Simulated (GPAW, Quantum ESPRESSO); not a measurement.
# NaCl (Fm-3m): the Cl K absorption edge, part 2 of 4

Do two independent programs agree on the Cl K edge of NaCl (Fm-3m)? The same cell and functional are run with XSpectra and with GPAW.

Quantum ESPRESSO 7.5 and GPAW 26.7.0; core-hole supercells, plane-wave PAW PBE.

So far. Step 2 (The field without a hole (Quantum ESPRESSO)): The mesh shows a gap of 5.15 eV, so the hole is first treated in a charged cell, without the excited electron. Step 3 (Spectrum without a core hole, Cl atom 1 (Quantum …): Main maxima below 24 eV (height): 4.9 eV (2.44), 8.9 eV (0.96), 13.2 eV (1.58), 13.9 eV (1.54), 14.9 eV (1.68) and 18.1 eV (0.99). A K edge sees empty p states on the absorber.

The database entry behind the starting cell differs from later determinations by our own check (an axis about 0.4 % short against later determinations), so it need not match the best structure at ambient conditions.

### 6. The atom with a core hole (Quantum ESPRESSO)

Level of this step: all-electron atom with a core hole and its PAW potential, PBE, scalar-relativistic (Quantum ESPRESSO).

The final state has one core electron fewer, so a PAW data set is made for an atom with that hole.

Input file Cl.pbe-nl-kjpaw-1sch.ld1.in:

```
&input
   title='Cl', zed=17., rel=1, iswitch=3, dft='PBE',
   config='1s1 2s2 2p6 3s2 3p6 3d-1'
/
&inputp
   file_pseudopw='Cl.pbe-nl-kjpaw-1sch.UPF', author='',
   lpaw=.true.,
   pseudotype=3,
   lloc=2,
   which_augfun='PSQ',
   rmatch_augfun_nc=.true.,
   nlcc=.true.,
   new_core_ps=.true.,
   rcore=1.3,
   tm=.true.,
   zval=8,
   lgipaw_reconstruction=.true., use_paw_as_gipaw=.true.
/
5
3S  1  0  2.00  0.00  1.20  1.30  0.0
3S  1  0  0.00  6.20  1.20  1.30  0.0
3P  2  1  6.00  0.00  1.30  1.60  0.0
3P  2  1  0.00  3.20  1.30  1.60  0.0
3D  3  2  0.00  1.50  1.10  1.10  0.0
```

Started as:

```bash
> ld1.x < Cl.pbe-nl-kjpaw-1sch.ld1.in > Cl.pbe-nl-kjpaw-1sch.ld1.out
```

The log of the run:

```text
     [... banner and references ...]
PAW data will be used for GIPAW calculation
     --------------------------- All-electron run ----------------------------

     Cl
     scalar relativistic calculation

     atomic number is 17.00
     dft =PBE   lsd =0 sic =0 latt =0  beta=0.20 tr2=1.0E-14
     Exchange-correlation= PBE
                           (   1   4   3   4   0   0   0)
     mesh =1157 r(mesh) = 101.16842 a.u. xmin = -7.00 dx = 0.01250
     1 Ry =  13.60569312 eV, c = 137.03599908

     n l     nl                  e(Ry)          e(Ha)          e(eV)
     1 0     1S 1( 1.00)      -215.1942      -107.5971     -2927.8666
     2 0     2S 1( 2.00)       -21.0143       -10.5071      -285.9135
     2 1     2P 1( 6.00)       -16.9251        -8.4626      -230.2781
[...]
final scf error:  9.1E-15 reached in  31 iterations

     Etot =    -714.847720 Ry,    -357.423860 Ha,   -9725.998713 eV

     Ekin =     717.239954 Ry,     358.619977 Ha,    9758.546711 eV
     Encl =   -1746.843497 Ry,    -873.421748 Ha,  -23767.016554 eV
     Eh   =     362.042744 Ry,     181.021372 Ha,    4925.842475 eV
     Exc  =     -47.286922 Ry,     -23.643461 Ha,    -643.371346 eV

     normalization and overlap integrals

     s(1S/1S) =  1.000000  <r> =   0.0894  <r2> =    0.0107  r(max) =   0.0588
     s(1S/2S) = -0.001307
     s(1S/3S) = -0.000421
     s(2S/2S) =  1.000000  <r> =   0.4239  <r2> =    0.2132  r(max) =   0.3471
     s(2S/3S) = -0.000230
     s(2P/2P) =  1.000000  <r> =   0.3781  <r2> =    0.1774  r(max) =   0.2842
     s(2P/3P) = -0.000171
     s(3S/3S) =  1.000000  <r> =   1.4352  <r2> =    2.3991  r(max) =   1.1964
     s(3P/3P) =  1.000000  <r> =   1.6606  <r2> =    3.3290  r(max) =   1.2895

[...]
final scf error:  9.1E-15 reached in  31 iterations

     Etot =    -714.847720 Ry,    -357.423860 Ha,   -9725.998713 eV

     Ekin =     717.239954 Ry,     358.619977 Ha,    9758.546711 eV
     Encl =   -1746.843497 Ry,    -873.421748 Ha,  -23767.016554 eV
     Eh   =     362.042744 Ry,     181.021372 Ha,    4925.842475 eV
     Exc  =     -47.286922 Ry,     -23.643461 Ha,    -643.371346 eV

     normalization and overlap integrals

     s(1S/1S) =  1.000000  <r> =   0.0894  <r2> =    0.0107  r(max) =   0.0588
     s(1S/2S) = -0.001307
     s(1S/3S) = -0.000421
     s(2S/2S) =  1.000000  <r> =   0.4239  <r2> =    0.2132  r(max) =   0.3471
     s(2S/3S) = -0.000230
     s(2P/2P) =  1.000000  <r> =   0.3781  <r2> =    0.1774  r(max) =   0.2842
     s(2P/3P) = -0.000171
     s(3S/3S) =  1.000000  <r> =   1.4352  <r2> =    2.3991  r(max) =   1.1964
     s(3P/3P) =  1.000000  <r> =   1.6606  <r2> =    3.3290  r(max) =   1.2895

     ------------------------ End of All-electron run ------------------------

     ---------------------- Testing the pseudopotential ----------------------

     Cl
     scalar relativistic calculation

     atomic number is 17.00   valence charge is  8.00
     dft = SLA  PW   PBX  PBC   lsd =0 sic =0 latt =0  beta=0.20 tr2=1.0E-14
     mesh =1157 r(mesh) = 101.16842 xmin = -7.00 dx = 0.01250

     n l     nl             e AE (Ry)        e PS (Ry)    De AE-PS (Ry)
     1 0     3S   1( 2.00)       -1.70581       -1.70583        0.00002
     2 1     3P   1( 6.00)       -0.76300       -0.76301        0.00001

     eps = 1.2E-16  iter =  4

     Etot =    -714.847720 Ry,    -357.423860 Ha,   -9725.998713 eV
     Etotps =   -80.606261 Ry,     -40.303131 Ha,   -1096.704054 eV

     Ekin =      52.192744 Ry,      26.096372 Ha,     710.118458 eV
     Encl =    -121.813522 Ry,     -60.906761 Ha,   -1657.357401 eV
     Ehrt =      36.301432 Ry,      18.150716 Ha,     493.906148 eV
     Ecxc =     -47.286915 Ry,     -23.643458 Ha,    -643.371259 eV
     (Ecc =      -0.404578 Ry,      -0.202289 Ha,      -5.504558 eV)

     ---------------------- End of pseudopotential test ----------------------
```

The job ended after 1.5 s (1 MPI rank of Intel Xeon at 2.50GHz (Skylake/Cascade Lake), shared host; peak memory 0.13 GiB).

Removing the core electron and adding it to the valence shell costs the free atom 2830.3 eV.

### 7. Supercell with FCH, Cl atom 1 (Quantum ESPRESSO)

The holes are 5.6 Å apart. The excited electron is left out and a uniform background balances the charge.

Input file scf.in:

```
&control
   calculation='scf', prefix='x', pseudo_dir='../pp', outdir='tmp', tprnfor=.true.
/
&system
   ibrav=0, nat=8, ntyp=3, nbnd=36
   ecutwfc=62, ecutrho=360
   occupations='fixed'
   tot_charge=1
/
&electrons
   conv_thr=8.0e-08, electron_maxstep=120
   mixing_beta=0.5
/
ATOMIC_SPECIES
Cl0 1.0 Cl.pbe-nl-kjpaw-1sch.UPF
Cl 1.0 Cl.pbe-nl-kjpaw.UPF
Na 1.0 Na.pbe-spnl-kjpaw.UPF
CELL_PARAMETERS angstrom
  0.00000000 -5.62000000 0.00000000
  -5.62000000 0.00000000 0.00000000
  0.00000000 0.00000000 -5.62000000
ATOMIC_POSITIONS crystal
Cl0  0.50000000 0.50000000 0.50000000
Cl   0.00000000 0.50000000 0.00000000
Cl   0.50000000 0.00000000 0.00000000
Cl   0.00000000 0.00000000 0.50000000
Na   0.00000000 0.00000000 0.00000000
Na   0.50000000 0.00000000 0.50000000
Na   0.00000000 0.50000000 0.50000000
Na   0.50000000 0.50000000 0.00000000
K_POINTS automatic
3 3 3 0 0 0
```

Started as:

```bash
> OMP_NUM_THREADS=1 mpirun --oversubscribe --bind-to none -np 4 pw.x -nk 4 -in scf.in > scf.out
```

The log of the run:

```text
     [... banner and references ...]
[banner, memory and clock lines left out]
using ibrav=0 with symmetry is DISCOURAGED, use correct ibrav instead

     G-vector sticks info

     bravais-lattice index     =            0
     lattice parameter (alat)  =      10.6203  a.u.
     unit-cell volume          =    1197.8586 (a.u.)^3
     number of atoms/cell      =            8
     number of atomic types    =            3
     number of electrons       =        64.00
     number of Kohn-Sham states=           36
     kinetic-energy cutoff     =      62.0000  Ry
     charge density cutoff     =     360.0000  Ry
     scf convergence threshold =      8.0E-08
     mixing beta               =       0.5000
     number of iterations used =            8  plain     mixing
     Exchange-correlation= SLA  PW   PBX  PBC
                           (   1   4   3   4   0   0   0)

     celldm(1)=  10.620261  celldm(2)=   0.000000  celldm(3)=   0.000000
     celldm(4)=   0.000000  celldm(5)=   0.000000  celldm(6)=   0.000000

     crystal axes: (cart. coord. in units of alat)
               a(1) = (   0.000000  -1.000000   0.000000 )
               a(2) = (  -1.000000   0.000000   0.000000 )
               a(3) = (   0.000000   0.000000  -1.000000 )

     reciprocal axes: (cart. coord. in units 2 pi/alat)
               b(1) = ( -0.000000 -1.000000 -0.000000 )
               b(2) = ( -1.000000 -0.000000 -0.000000 )
               b(3) = ( -0.000000 -0.000000 -1.000000 )

     PseudoPot. #1 for Cl:     Pseudo is Projector augmented-wave + core cor, Zval =  8.0

     PseudoPot. #2 for Cl:     Pseudo is Projector augmented-wave + core cor, Zval =  7.0

[...]
Davidson diagonalization with overlap
     ethr =  1.59E-08,  avg # of iterations =  3.0

     total energy              =    -756.71962420 Ry
     estimated scf accuracy    <       0.00000065 Ry

     iteration #  7     ecut=    62.00 Ry     beta= 0.50
     Davidson diagonalization with overlap
     ethr =  1.02E-09,  avg # of iterations =  4.0

     End of self-consistent calculation

          k =-0.0000-0.0000-0.0000 (  9843 PWs)   bands (ev):

   -47.9121 -47.9113 -47.9113 -46.6647 -19.9171 -19.9171 -19.9171 -19.7892
   -19.7892 -19.7892 -19.7876 -19.7876 -19.7876 -18.5862 -18.5862 -18.5862
   -17.4037 -10.9531 -10.6596 -10.6596  -4.5936  -4.5936  -4.5936   0.2517
     0.2517   0.2517   0.9564   0.9564   0.9564   1.4771   1.4771   1.4771
     6.0201   8.5007   8.5007   9.2173

     [... bands of 3 further k-points ...]

     highest occupied, lowest unoccupied level (ev):     1.4771    6.0201

!    total energy              =    -756.71962445 Ry
     total all-electron energy =     -4784.440482 Ry
     estimated scf accuracy    <       0.00000005 Ry

     The total energy is the sum of the following terms:
     one-electron contribution =    -327.67634095 Ry
     hartree contribution      =     190.69402097 Ry
     xc contribution           =     -87.29911127 Ry
     ewald contribution        =    -284.36158603 Ry
     one-center paw contrib.   =    -248.07660717 Ry

     convergence has been achieved in   7 iterations

     Forces acting on atoms (cartesian axes, Ry/au):

     atom    1 type  1   force =    -0.00000000   -0.00000000   -0.00000000
     atom    2 type  2   force =    -0.00000000   -0.00000000   -0.00000000
     atom    3 type  2   force =    -0.00000000   -0.00000000   -0.00000000
[...]
atom    7 type  3   force =    -0.00000000   -0.00000000   -0.00000000
     atom    8 type  3   force =    -0.00000000   -0.00000000   -0.00000000

     Total force =     0.000000     Total SCF correction =     0.000000

     XML data file, charge density, pseudopotentials, collected wavefunctions
```

Elapsed: 44 s, on 4 MPI ranks; peak memory 0.17 GiB.

Energy with the hole: -65095.629 eV, cores included.

### 8. Spectrum with FCH, Cl atom 1 (Quantum ESPRESSO)

The Lanczos recursion gives the spectrum without computing empty bands; each polarisation needs a run of its own on the full k mesh. xe0 is set between filled and empty states, and states below it are cut. The file of filecore holds the core orbital, taken from the hole-free data set.

Input file xspectra.in:

```
&input_xspectra
   calculation='xanes_dipole', edge='K'
   prefix='x', outdir='tmp', xiabs=1, xe0=3.7486
   xonly_plot=.false., x_save_file='xanes.sav'
   xniter=3000, xcheck_conv=20, xerror=0.005
   xcoordcrys=.false., xepsilon(1)=1, xepsilon(2)=0, xepsilon(3)=0
/
&plot
   xnepoint=413, xemin=-10, xemax=45, terminator=.true., cut_occ_states=.true.
   xgamma=0.4
/
&pseudos
   filecore='../Cl.wfc'
/
&cut_occ
   cut_desmooth=0.1, cut_stepl=0.05, cut_stepu=0.05, cut_ierror=1e-5
/
4 4 4 0 0 0
```

Started as:

```bash
> OMP_NUM_THREADS=1 mpirun --oversubscribe --bind-to none -np 4 xspectra.x -nk 4 -in xspectra.in > xspectra.out
```

The log of the run:

```text
     [... banner and references ...]
Reading input_file

     calculation: xanes_dipole

     xepsilon  [cartesian coordinates]:   1.000000   0.000000   0.000000

     xonly_plot: FALSE
        => complete calculation: Lanczos + spectrum plot

     filecore (core-wavefunction file): ../Cl.wfc

     main plot parameters:
        cut_occ_states: TRUE
        gamma_mode:  constant
        -> using xgamma [eV]:  0.40
        xemin [eV]: -10.00
        xemax [eV]:  45.00
        xnepoint:  413
        xe0 [eV]:   3.748600 (energy zero read in input file)

     WARNING: variable ef_r is obsolete

                      Reading SCF save directory: x.save

     tmp/x.save/

     Exchange-correlation= PBE
                           (   1   4   3   4   0   0   0)

     G-vector sticks info

                           Getting the Fermi energy

     From SCF save directory:
        ehomo [eV]:    1.4771 (highest occupied level)
        elumo [eV]:    6.0201 (lowest occupied level)
        ef    [eV]:    1.4771

     -> ef (in eV) will be written in x_save_file

                           Energy zero of the spectrum

     -> ef will NOT be used as energy zero of the spectrum
       (because xe0 read in input file)

     G-vector sticks info

     bravais-lattice index     =            0
     lattice parameter (alat)  =      10.6203  a.u.
     unit-cell volume          =    1197.8586 (a.u.)^3
     number of atoms/cell      =            8
     number of atomic types    =            3
     number of electrons       =        64.00
     number of Kohn-Sham states=           36
     kinetic-energy cutoff     =      62.0000  Ry
     charge density cutoff     =     360.0000  Ry
     Exchange-correlation= PBE
                           (   1   4   3   4   0   0   0)

     celldm(1)=  10.620261  celldm(2)=   0.000000  celldm(3)=   0.000000
     celldm(4)=   0.000000  celldm(5)=   0.000000  celldm(6)=   0.000000

     crystal axes: (cart. coord. in units of alat)
               a(1) = (   0.000000  -1.000000   0.000000 )
               a(2) = (  -1.000000   0.000000   0.000000 )
               a(3) = (   0.000000   0.000000  -1.000000 )

     reciprocal axes: (cart. coord. in units 2 pi/alat)
               b(1) = ( -0.000000 -1.000000 -0.000000 )
               b(2) = ( -1.000000 -0.000000 -0.000000 )
               b(3) = ( -0.000000 -0.000000 -1.000000 )

     PseudoPot. #1 for Cl:     Pseudo is Projector augmented-wave + core cor, Zval =  8.0

     PseudoPot. #2 for Cl:     Pseudo is Projector augmented-wave + core cor, Zval =  7.0

     PseudoPot. #3 for Na:     Pseudo is Projector augmented-wave + core cor, Zval =  9.0

     atomic species   valence    mass     pseudopotential
     Cl0               8.00     1.00000     Cl( 1.00)
     Cl                7.00     1.00000     Cl( 1.00)
     Na                9.00     1.00000     Na( 1.00)

     48 Sym. Ops., with inversion, found

   Cartesian axes

     site n.     atom                  positions (alat units)
         1        Cl0    tau(   1) = (  -0.5000000  -0.5000000  -0.5000000  )
         2        Cl     tau(   2) = (  -0.5000000   0.0000000   0.0000000  )
         3        Cl     tau(   3) = (   0.0000000  -0.5000000   0.0000000  )
         4        Cl     tau(   4) = (   0.0000000   0.0000000  -0.5000000  )
         5        Na     tau(   5) = (   0.0000000   0.0000000   0.0000000  )
         6        Na     tau(   6) = (   0.0000000  -0.5000000  -0.5000000  )
         7        Na     tau(   7) = (  -0.5000000   0.0000000  -0.5000000  )
         8        Na     tau(   8) = (  -0.5000000  -0.5000000   0.0000000  )

     number of k points=    64
                       cart. coord. in units 2pi/alat
        k(    1) = (  -0.0000000  -0.0000000  -0.0000000), wk =   0.0312500
        k(    2) = (  -0.0000000  -0.0000000  -0.2500000), wk =   0.0312500
        k(    3) = (  -0.0000000  -0.0000000  -0.5000000), wk =   0.0312500
        k(    4) = (  -0.0000000  -0.0000000  -0.7500000), wk =   0.0312500
        k(    5) = (  -0.2500000  -0.0000000  -0.0000000), wk =   0.0312500
[...]
k(   62) = (  -0.7500000  -0.7500000  -0.2500000), wk =   0.0312500
        k(   63) = (  -0.7500000  -0.7500000  -0.5000000), wk =   0.0312500
        k(   64) = (  -0.7500000  -0.7500000  -0.7500000), wk =   0.0312500

     Dense  grid:   138217 G-vectors     FFT dimensions: (  72,  72,  72)

     Smooth grid:    78997 G-vectors     FFT dimensions: (  54,  54,  54)

     The potential is recalculated from file :
     tmp/x.save/charge-density

     Starting wfcs are   36 atomic wfcs
     Checking if some PAW data can be deallocated...

               Reading core wavefunction file for the absorbing atom

     ../Cl.wfc successfully read

                              Attributing the PAW radii
                     for the absorbing atom [units: Bohr radius]

        PAW proj 1: r_paw(l= 0)= 1.95  (1.5*r_cut)
        PAW proj 2: r_paw(l= 0)= 1.95  (1.5*r_cut)
        PAW proj 3: r_paw(l= 1)= 2.40  (1.5*r_cut)
        PAW proj 4: r_paw(l= 1)= 2.40  (1.5*r_cut)

        NB: The calculation will not necessary use all these r_paw values.
            - For a edge in the electric-dipole approximation,
              only the r_paw(l=1) values are used.
            - For a K edge in the electric-quadrupole approximation,
              only the r_paw(l=2) values are used.

            - For a L2 or L3 edge in the electric-quadrupole approximation,

              all projectors (s, p and d) are used.

                          Starting XANES calculation
                     in the electric dipole approximation

     Method of calculation based on the Lanczos recursion algorithm
        - STEP 1: Construction of a kpoint-dependent Lanczos basis,
          in which the Hamiltonian is tridiagonal (each 'iter'
          corresponds to the calculation of one more Lanczos vector)
        - STEP 2: Calculation of the cross-section as a continued fraction
          averaged over the k-points.

     ... Begin STEP 1 ...

        Radial transition matrix element(s) used in the calculation of the
        initial vector of the Lanczos basis (|tilde{phi}_abs> normalized)
        | For PAW proj. (l=1) #1: radial matrix element =   0.018887608
        | For PAW proj. (l=1) #2: radial matrix element =   0.026028373

NB: the    16 k-point are not all listed below because npool=  4
        |-------------------------------------------------------------
        ! k-point #     1:  (-0.0000, -0.0000, -0.0000),  0.0312,   1
        |-------------------------------------------------------------
 okvan= T
        |   Norm of the initial Lanczos vector: 0.17935448E-01
        |   Estimated error at iter     20:   1.00492284
        |   Estimated error at iter     40:   0.66289927
        |   Estimated error at iter     60:   0.54943940
        |   Estimated error at iter     80:   0.36050852
        |   Estimated error at iter    100:   0.28449601
[...]
!   => CONVERGED at iter    220 with error=  0.00069584
        |-------------------------------------------------------------
        ! k-point #     2:  (-0.0000, -0.0000, -0.2500),  0.0312,   1
        |-------------------------------------------------------------
 okvan= T
        |   Norm of the initial Lanczos vector: 0.17936188E-01
[...]
!   => CONVERGED at iter    420 with error=  0.00328066
        |-------------------------------------------------------------
     [... 13 further k-points ...]
        ! k-point #    16:  (-0.7500, -0.0000, -0.7500),  0.0312,   1
        |-------------------------------------------------------------
 okvan= T
        |   Norm of the initial Lanczos vector: 0.17936802E-01
[...]
|   Estimated error at iter    800:   0.01289044
        |   Estimated error at iter    820:   0.01090092
        |   Estimated error at iter    840:   0.00534220
        !   => CONVERGED at iter    860 with error=  0.00386393

     Results of STEP 1 successfully written in x_save_file
     x_save_file name:
     ->  xanes.sav
     x_save_file version:  2

     ... End STEP 1 ...

     ... Begin STEP 2 ...

     The spectrum is calculated using the following parameters:
        xe0 [eV]:    3.7486
        the occupied states are elimintate from the spectrum
        xemin [eV]: -10.00
        xemax [eV]:  45.00
        xnepoint:  413
        constant broadening parameter [eV]:    0.400
        Core level energy [eV]:  -2822.
         (from electron binding energy of neutral atoms in X-ray data booklet)

     Cross-section successfully written in xanes.dat

     ... End STEP 2 ...

                                END JOB XSpectra
```

Elapsed: 3.9 min, on 4 MPI ranks; peak memory 0.14 GiB.

The Cl K spectrum, Cl atom 1, full core hole (charged cell) (energy from the lowest empty level; intensity scaled to a mean of 1 over the first 20 eV; the points at xe0, where the cut of filled states can leave a spike, are interpolated):

| E (eV) | intensity |
| --- | --- |
| -2.0 | 0.04 |
| -1.0 | 0.06 |
| 0.0 | 0.10 |
| 1.0 | 0.24 |
| 2.0 | 0.57 |
| 3.0 | 1.30 |
| 4.0 | 1.74 |
| 5.0 | 2.30 |
| 6.0 | 0.90 |
| 7.0 | 0.51 |
| 8.0 | 0.54 |
| 9.0 | 0.78 |
| 10.0 | 0.75 |
| 11.0 | 0.97 |
| 12.0 | 1.48 |
| 13.0 | 1.49 |
| 14.0 | 1.53 |
| 15.0 | 0.99 |
| 16.0 | 1.01 |
| 17.0 | 0.92 |
| 18.0 | 0.79 |
| 19.0 | 0.76 |
| 20.0 | 0.72 |
| 21.0 | 0.62 |
| 22.0 | 0.79 |
| 23.0 | 1.00 |
| 24.0 | 1.04 |
| 25.0 | 1.11 |
| 26.0 | 1.12 |
| 27.0 | 1.04 |
| 28.0 | 1.26 |
| 29.0 | 1.03 |
| 30.0 | 0.90 |
| 31.0 | 0.98 |
| 32.0 | 0.89 |

Main maxima below 24 eV (height): 4.8 eV (2.42), 10.6 eV (1.13), 12.3 eV (1.67), 14.3 eV (1.61), 16.7 eV (1.08) and 23.5 eV (1.43). 

The hole costs E(hole) − E(ground) = 2831.28 eV, and the lowest empty level of the hole cell lies at 6.02 eV, which puts the zero at 2837.30 eV. One term is added: -17.92 eV, since the hole is spin-paired here and a spin-polarised one costs that much less in the free atom (computed apart). The photon energy is then 2819.38 eV. The functional and the charged cell's background leave an error of a few eV in such absolute values.

(Part 2 of 4 ends here.)

[Banner, clock and machine lines of the logs are left out without a mark of their own.]

[Logs are printed without paths, hosts, clocks, repeated set-up lines and the standing remarks that a program may print on its own settings, such as how far it seeks lower states.]

[Hosts, paths, dates, database ids (printed as entryN), source tags and the programs' standing remarks are cut or masked in the printed files.]

[Lists of maxima count a maximum above −3 eV only where it reaches 4 % of the highest in the window and stands out from its surroundings by 2 % of it (1.5 % where it reaches 55 %); shoulders and weaker maxima are passed over, and of the rest the first, up to two pre-edge ones and the few strongest are named.]
